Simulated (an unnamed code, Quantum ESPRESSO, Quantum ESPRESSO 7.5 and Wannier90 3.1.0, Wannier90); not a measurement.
# Ballistic channels from Wannier functions: zigzag Os chain, bond 2.28 Å, width 1.2 Å

How many channels does the wire offer, and does a small Wannier basis get them right? The wire: zigzag Os chain, bond 2.28 Å, width 1.2 Å.

Main program and level: Quantum ESPRESSO 7.5 and Wannier90 3.1.0; plane-wave DFT, LDA, GBRV ultrasoft pseudopotentials (cross-check by the unnamed code with PAW datasets).

## Step 1: Set-up

The cell holds 2 atoms: 2 Os. Its edges and angles: a = 9.000 Å, b = 8.000 Å, c = 3.877 Å, α = 90.0°, β = 90.0°, γ = 90.0°. Vacuum lies along a and b. The structure's axis is c.

## Step 2: SCF with pw.x

Contents of scf.in:

```
&control
  prefix = 'scf'
  outdir = './out'
  pseudo_dir = './pseudo'
  calculation = 'scf'
  tprnfor = .true.
/
&system
  ibrav = 0
  nat = 2
  ntyp = 1
  ecutwfc = 34
  ecutrho = 170
  occupations = 'smearing'
  smearing = 'mv'
  degauss = 0.005
/
&electrons
  conv_thr = 1e-07
  mixing_beta = 0.4
  electron_maxstep = 120
  mixing_mode = 'local-TF'
/
ATOMIC_SPECIES
  Os  190.2300  os_lda_v1.2.uspp.F.UPF
CELL_PARAMETERS angstrom
  9.00000000000000 0.00000000000000 0.00000000000000
  0.00000000000000 8.00000000000000 0.00000000000000
  0.00000000000000 0.00000000000000 3.87731866113684
ATOMIC_POSITIONS crystal
  Os  -0.066666666700 0.000000000000 0.000000000000
  Os  0.066666666700 0.000000000000 0.500000000000
K_POINTS automatic
  1 1 20 0 0 0
```

The run is started by

```console
$ OMP_NUM_THREADS=1 mpirun -n 2 pw.x -nk 1 -in scf.in > scf.out
```

Log:

```text
Program PWSCF v.7.5 starts
[citation notice left out]

     Parallel version (MPI & OpenMP), running on       2 processor cores
     Number of MPI processes:                 2
     Threads/MPI process:                     1

     MPI processes distributed on     1 nodes
[...]
Current dimensions of program PWSCF are:
     Max number of different atomic species (ntypx) = 10
     Max number of k-points (npk) =  40000
     Max angular momentum in pseudopotentials (lmaxx) =  4
     Message from routine setup:
     using ibrav=0 with symmetry is DISCOURAGED, use correct ibrav instead

     R & G space division:  proc/nbgrp/npool/nimage =       2
     Subspace diagonalization in iterative solution of the eigenvalue problem:
     a serial algorithm will be used

     Parallelization info
     --------------------
     sticks:   dense  smooth     PW     G-vecs:    dense   smooth      PW
     Min        1744    1393    399                35277    25244    3896
     Max        1745    1394    400                35278    25245    3897
     Sum        3489    2787    799                70555    50489    7793

     Using Slab Decomposition

     bravais-lattice index     =            0
     lattice parameter (alat)  =      17.0075  a.u.
     unit-cell volume          =    1883.9119 (a.u.)^3
     number of atoms/cell      =            2
     number of atomic types    =            1
     number of electrons       =        32.00
     number of Kohn-Sham states=           20
     kinetic-energy cutoff     =      34.0000  Ry
     charge density cutoff     =     170.0000  Ry
     scf convergence threshold =      1.0E-07
     mixing beta               =       0.4000
     number of iterations used =            8  local-TF  mixing
     Exchange-correlation= SLA  PZ   NOGX NOGC
                           (   1   1   0   0   0   0   0)

     celldm(1)=  17.007535  celldm(2)=   0.000000  celldm(3)=   0.000000
     celldm(4)=   0.000000  celldm(5)=   0.000000  celldm(6)=   0.000000

     crystal axes: (cart. coord. in units of alat)
               a(1) = (   1.000000   0.000000   0.000000 )
               a(2) = (   0.000000   0.888889   0.000000 )
               a(3) = (   0.000000   0.000000   0.430813 )

     reciprocal axes: (cart. coord. in units 2 pi/alat)
               b(1) = (  1.000000  0.000000  0.000000 )
               b(2) = (  0.000000  1.125000  0.000000 )
               b(3) = (  0.000000  0.000000  2.321192 )

     PseudoPot. # 1 for Os read from file:
     ./pseudo/os_lda_v1.2.uspp.F.UPF
     Pseudo is Ultrasoft + core correction, Zval = 16.0
     Generated by new atomic code, or converted to UPF format
     Using radial grid of  983 points,  8 beta functions with:
                l(1) =   0
                l(2) =   0
                l(3) =   1
                l(4) =   1
                l(5) =   2
                l(6) =   2
                l(7) =   3
                l(8) =   3
     Q(r) pseudized with  8 coefficients,  rinner =    1.150   1.150   1.150
                                                       1.150   1.150   1.150
                                                       1.150

     atomic species   valence    mass     pseudopotential
     Os               16.00   190.23000     Os( 1.00)

      8 Sym. Ops., with inversion, found ( 4 have fractional translation)

   Cartesian axes

     site n.     atom                  positions (alat units)
         1        Os     tau(   1) = (  -0.0666667   0.0000000   0.0000000  )
         2        Os     tau(   2) = (   0.0666667   0.0000000   0.2154066  )

     number of k points=    11  Marzari-Vanderbilt smearing, width (Ry)=  0.0050
                       cart. coord. in units 2pi/alat
        k(    1) = (   0.0000000   0.0000000   0.0000000), wk =   0.1000000
        k(    2) = (   0.0000000   0.0000000   0.1160596), wk =   0.2000000
        k(    3) = (   0.0000000   0.0000000   0.2321192), wk =   0.2000000
        k(    4) = (   0.0000000   0.0000000   0.3481788), wk =   0.2000000
        k(    5) = (   0.0000000   0.0000000   0.4642383), wk =   0.2000000
        k(    6) = (   0.0000000   0.0000000   0.5802979), wk =   0.2000000
        k(    7) = (   0.0000000   0.0000000   0.6963575), wk =   0.2000000
        k(    8) = (   0.0000000   0.0000000   0.8124171), wk =   0.2000000
        k(    9) = (   0.0000000   0.0000000   0.9284767), wk =   0.2000000
        k(   10) = (   0.0000000   0.0000000   1.0445363), wk =   0.2000000
        k(   11) = (   0.0000000   0.0000000  -1.1605959), wk =   0.1000000

     Dense  grid:    70555 G-vectors     FFT dimensions: (  72,  64,  32)

     Smooth grid:    50489 G-vectors     FFT dimensions: (  64,  60,  30)

     Estimated max dynamical RAM per process >     338.00 MB

     Estimated total dynamical RAM >     675.99 MB

     Check: negative core charge=   -0.000002

     Initial potential from superposition of free atoms

     starting charge      30.9999, renormalised to      32.0000

     negative rho (up, down):  3.497E-01 0.000E+00
     Starting wfcs are   26 randomized atomic wfcs

     total cpu time spent up to now is        1.0 secs

     per-process dynamical memory:    40.1 Mb

     Self-consistent Calculation

     iteration #  1     ecut=    34.00 Ry     beta= 0.40
     Davidson diagonalization with overlap
     ethr =  1.00E-02,  avg # of iterations =  2.0

     negative rho (up, down):  3.427E-01 0.000E+00

     total cpu time spent up to now is        2.7 secs

     total energy              =    -396.92624297 Ry
     estimated scf accuracy    <       0.35992247 Ry

     iteration #  2     ecut=    34.00 Ry     beta= 0.40
[...]
negative rho (up, down):  3.355E-01 0.000E+00

[...]
total energy              =    -396.80135766 Ry
     estimated scf accuracy    <       0.19284352 Ry

     iteration #  3     ecut=    34.00 Ry     beta= 0.40
[...]
negative rho (up, down):  3.368E-01 0.000E+00

[...]
total energy              =    -396.85826757 Ry
     estimated scf accuracy    <       0.02714105 Ry

     iteration #  4     ecut=    34.00 Ry     beta= 0.40
[...]
negative rho (up, down):  3.343E-01 0.000E+00

[...]
total energy              =    -396.86503636 Ry
     estimated scf accuracy    <       0.00248760 Ry

     iteration #  5     ecut=    34.00 Ry     beta= 0.40
[...]
negative rho (up, down):  3.322E-01 0.000E+00

[...]
total energy              =    -396.86471845 Ry
     estimated scf accuracy    <       0.00083749 Ry

     iteration #  6     ecut=    34.00 Ry     beta= 0.40
[...]
negative rho (up, down):  3.310E-01 0.000E+00

[...]
total energy              =    -396.86492266 Ry
     estimated scf accuracy    <       0.00009276 Ry

     iteration #  7     ecut=    34.00 Ry     beta= 0.40
[...]
negative rho (up, down):  3.305E-01 0.000E+00

[...]
total energy              =    -396.86489022 Ry
     estimated scf accuracy    <       0.00022721 Ry

     iteration #  8     ecut=    34.00 Ry     beta= 0.40
[...]
negative rho (up, down):  3.301E-01 0.000E+00

[...]
total energy              =    -396.86490592 Ry
     estimated scf accuracy    <       0.00001778 Ry

     iteration #  9     ecut=    34.00 Ry     beta= 0.40
[...]
negative rho (up, down):  3.301E-01 0.000E+00

[...]
total energy              =    -396.86490993 Ry
     estimated scf accuracy    <       0.00000021 Ry

     iteration # 10     ecut=    34.00 Ry     beta= 0.40
[...]
negative rho (up, down):  3.301E-01 0.000E+00

[...]
total energy              =    -396.86491012 Ry
     estimated scf accuracy    <       0.00000021 Ry

     iteration # 11     ecut=    34.00 Ry     beta= 0.40
[...]
negative rho (up, down):  3.301E-01 0.000E+00

[...]
End of self-consistent calculation

          k = 0.0000 0.0000 0.0000 (  6295 PWs)   bands (ev):

   -87.8623 -87.5966 -48.2628 -47.1937 -47.0260 -46.7175 -46.6941 -46.4894
    -6.7374  -5.3764  -4.9183  -4.8572  -3.8011  -3.1668  -2.5692  -1.3207
    -1.2304  -1.0728  -0.7218  -0.2884

          k = 0.0000 0.0000 0.1161 (  6299 PWs)   bands (ev):

   -87.8607 -87.5983 -48.2585 -47.2053 -47.0241 -46.7194 -46.6905 -46.4855
    -6.7081  -5.5114  -4.9272  -4.6968  -3.7933  -3.1990  -2.5364  -1.5565
    -1.3315  -0.7739  -0.6862  -0.3401

          k = 0.0000 0.0000 0.2321 (  6281 PWs)   bands (ev):

   -87.8559 -87.6032 -48.2453 -47.2386 -47.0185 -46.7251 -46.6798 -46.4751
    -6.6220  -5.7364  -4.9511  -4.3972  -3.7717  -3.2919  -2.4421  -1.9551
    -1.3652  -0.5767  -0.4504  -0.4437

          k = 0.0000 0.0000 0.3482 (  6283 PWs)   bands (ev):

   -87.8480 -87.6113 -48.2235 -47.2900 -47.0094 -46.7345 -46.6627 -46.4613
    -6.4865  -5.9450  -4.9817  -4.0725  -3.7436  -3.4352  -2.3347  -2.2973
    -1.4245  -0.5417  -0.3889  -0.1795

          k = 0.0000 0.0000 0.4642 (  6283 PWs)   bands (ev):

   -87.8372 -87.6223 -48.1929 -47.3552 -46.9968 -46.7472 -46.6401 -46.4475
    -6.3154  -6.1142  -5.0084  -3.7553  -3.7227  -3.6145  -2.6546  -2.1168
    -1.5094  -0.6182  -0.1201   0.0281

          k = 0.0000 0.0000 0.5803 (  6306 PWs)   bands (ev):

   -87.8239 -87.6360 -48.1539 -47.4299 -46.9813 -46.7631 -46.6133 -46.4368
    -6.2361  -6.1335  -5.0225  -3.8147  -3.7274  -3.4667  -2.8644  -1.9153
    -1.6194  -0.6762   0.1675   0.2284

[...]
the Fermi energy is    -1.6249 ev

!    total energy              =    -396.86491017 Ry
     estimated scf accuracy    <       0.00000002 Ry
     smearing contrib. (-TS)   =       0.00006093 Ry
     internal energy E=F+TS    =    -396.86497109 Ry

     The total energy is F=E-TS. E is the sum of the following terms:
     one-electron contribution =    -577.28066225 Ry
     hartree contribution      =     279.82943865 Ry
     xc contribution           =     -73.82445038 Ry
     ewald contribution        =     -25.58929711 Ry

     convergence has been achieved in  11 iterations

     negative rho (up, down):  3.301E-01 0.000E+00

     Forces acting on atoms (cartesian axes, Ry/au):

     atom    1 type  1   force =     0.05803648    0.00000000    0.00000000
     atom    2 type  1   force =    -0.05803648    0.00000000    0.00000000

     Total force =     0.082076     Total SCF correction =     0.000207

[...]
=------------------------------------------------------------------------------=
   JOB DONE.
=------------------------------------------------------------------------------=
```

Wall time 21 s (2 MPI ranks of Arm Neoverse V2, shared host); peak memory 0.74 GiB; 42 s of CPU time.

Numbers from this step:

```
free energy  : -5399.6222 eV
Fermi energy : -1.625 eV
```

The program's own clock; routines nest. Time by routine:

```tsv
routine	wall time (s)	calls
PWSCF	20.72	1
electrons	19.21	1
c_bands	8.49	11
cegterg	7.77	121
h_psi	6.15	457
sum_band	5.49	11
fftw	5.46	15450
vloc_psi	5.11	457
newd	4.28	12
mix_rho	1.26	11
init_run	0.88	1
calbec	0.76	622
ffts	0.66	1253
h_psi:calbec	0.51	457
```

The run needed 11 iterations to bring the estimated error under 1e-07 Ry; the largest force on any atom, held or free, is 1.49 eV/Å.

## Step 3: Full uniform mesh without symmetry

Wannier90 needs the states on a whole uniform mesh, listed point by point, without symmetry.

Contents of nscf.in:

```
&control
  prefix = 'nscf'
  outdir = './out'
  pseudo_dir = './pseudo'
  calculation = 'nscf'
/
&system
  ibrav = 0
  nat = 2
  ntyp = 1
  ecutwfc = 34
  ecutrho = 170
  occupations = 'smearing'
  smearing = 'mv'
  degauss = 0.005
  nosym = .true.
  noinv = .true.
  nbnd = 40
/
&electrons
  conv_thr = 1e-09
  mixing_beta = 0.4
  electron_maxstep = 120
  mixing_mode = 'local-TF'
  diago_full_acc = .true.
/
ATOMIC_SPECIES
  Os  190.2300  os_lda_v1.2.uspp.F.UPF
CELL_PARAMETERS angstrom
  9.00000000000000 0.00000000000000 0.00000000000000
  0.00000000000000 8.00000000000000 0.00000000000000
  0.00000000000000 0.00000000000000 3.87731866113684
ATOMIC_POSITIONS crystal
  Os  -0.066666666700 0.000000000000 0.000000000000
  Os  0.066666666700 0.000000000000 0.500000000000
K_POINTS crystal
10
  0.0000000000 0.0000000000 0.0000000000 0.1
  0.0000000000 0.0000000000 0.1000000000 0.1
  0.0000000000 0.0000000000 0.2000000000 0.1
  0.0000000000 0.0000000000 0.3000000000 0.1
  0.0000000000 0.0000000000 0.4000000000 0.1
  0.0000000000 0.0000000000 0.5000000000 0.1
  0.0000000000 0.0000000000 0.6000000000 0.1
  0.0000000000 0.0000000000 0.7000000000 0.1
  0.0000000000 0.0000000000 0.8000000000 0.1
  0.0000000000 0.0000000000 0.9000000000 0.1
```

The run is started by

```console
$ cp -r out/scf.save out/nscf.save
$ cp out/scf.xml out/nscf.xml
$ OMP_NUM_THREADS=1 mpirun -n 2 pw.x -nk 1 -in nscf.in > nscf.out
```

Log:

```text
[banner, memory and clock lines left out]
Program PWSCF v.7.5 starts
[citation notice left out]

[...]
bravais-lattice index     =            0
     lattice parameter (alat)  =      17.0075  a.u.
     unit-cell volume          =    1883.9119 (a.u.)^3
     number of atoms/cell      =            2
     number of atomic types    =            1
     number of electrons       =        32.00
     number of Kohn-Sham states=           40
     kinetic-energy cutoff     =      34.0000  Ry
     charge density cutoff     =     170.0000  Ry
     Exchange-correlation= SLA  PZ   NOGX NOGC
                           (   1   1   0   0   0   0   0)

[...]
PseudoPot. # 1 for Os read from file:
     ./pseudo/os_lda_v1.2.uspp.F.UPF
     Pseudo is Ultrasoft + core correction, Zval = 16.0
     Generated by new atomic code, or converted to UPF format
     Using radial grid of  983 points,  8 beta functions with:
                l(1) =   0
                l(2) =   0
                l(3) =   1
                l(4) =   1
                l(5) =   2
                l(6) =   2
                l(7) =   3
                l(8) =   3
     Q(r) pseudized with  8 coefficients,  rinner =    1.150   1.150   1.150
                                                       1.150   1.150   1.150
                                                       1.150

     atomic species   valence    mass     pseudopotential
     Os               16.00   190.23000     Os( 1.00)

     No symmetry found

[...]
number of k points=    10  Marzari-Vanderbilt smearing, width (Ry)=  0.0050
[...]
Dense  grid:    70555 G-vectors     FFT dimensions: (  72,  64,  32)

     Smooth grid:    50489 G-vectors     FFT dimensions: (  64,  60,  27)

     Check: negative core charge=   -0.000002

     The potential is recalculated from file :
     ./out/nscf.save/charge-density

     negative rho (up, down):  3.301E-01 0.000E+00
     Starting wfcs are   26 randomized atomic wfcs +   14 random wfcs

     Band Structure Calculation
     Davidson diagonalization with overlap

     ethr =  3.13E-12,  avg # of iterations = 62.2

     End of band structure calculation

          k = 0.0000 0.0000 0.0000 (  6295 PWs)   bands (ev):

   -87.8635 -87.5979 -48.2639 -47.1949 -47.0272 -46.7187 -46.6953 -46.4905
    -6.7381  -5.3773  -4.9191  -4.8581  -3.8019  -3.1677  -2.5701  -1.3215
    -1.2312  -1.0736  -0.7225  -0.2893   0.5310   2.3799   3.5550   4.7742
     4.8580   5.0826   5.4060   6.2303   7.1855   7.3470   8.5587   9.7787
     9.9561  10.1150  10.2349  10.3104  10.4792  10.7812  10.9140  11.5784

          k = 0.0000 0.0000 0.2321 (  6281 PWs)   bands (ev):

   -87.8571 -87.6045 -48.2464 -47.2398 -47.0197 -46.7263 -46.6810 -46.4762
    -6.6228  -5.7373  -4.9520  -4.3981  -3.7725  -3.2929  -2.4430  -1.9560
    -1.3661  -0.5774  -0.4513  -0.4446   0.8763   2.4440   3.6372   4.8362
     4.8867   5.1793   5.4521   5.4855   7.1930   7.4690   8.6911   9.3274
     9.3601  10.1908  10.2021  10.3078  10.3759  10.6016  10.8559  11.1420

[...]
the Fermi energy is    -1.6959 ev
     (compare with:    -1.6249 eV, computed in scf)

[...]
```

It took 17 s on 2 MPI ranks; peak memory 0.34 GiB; 33 s of CPU time.

Numbers from this step:

```
Fermi energy : -1.696 eV
```

The program's own clock; routines nest. Time by routine:

```tsv
routine	wall time (s)	calls
PWSCF	16.24	1
electrons	15.6	1
c_bands	15.6	1
cegterg	15.07	35
h_psi	9.01	667
vloc_psi	7.46	667
fftw	6.77	19816
cdiaghg	0.92	632
h_psi:calbec	0.76	667
calbec	0.76	667
add_vuspsi	0.75	667
s_psi	0.73	667
init_run	0.5	1
newd	0.37	1
```

(Continued in part 2 of 5.)

[Logs are printed without paths, hosts, clocks, repeated set-up lines and the standing remarks that a program may print on its own settings, such as how far it seeks lower states.]

[Hosts, paths, dates, database ids (printed as entryN), source tags and the programs' standing remarks are cut or masked in the printed files.]

[Maps of the electrostatic potential energy from the unnamed code leave out the sawtooth potential of an applied field or a dipole correction, so their vacuum need not be flat; planar profiles and work functions include it.]
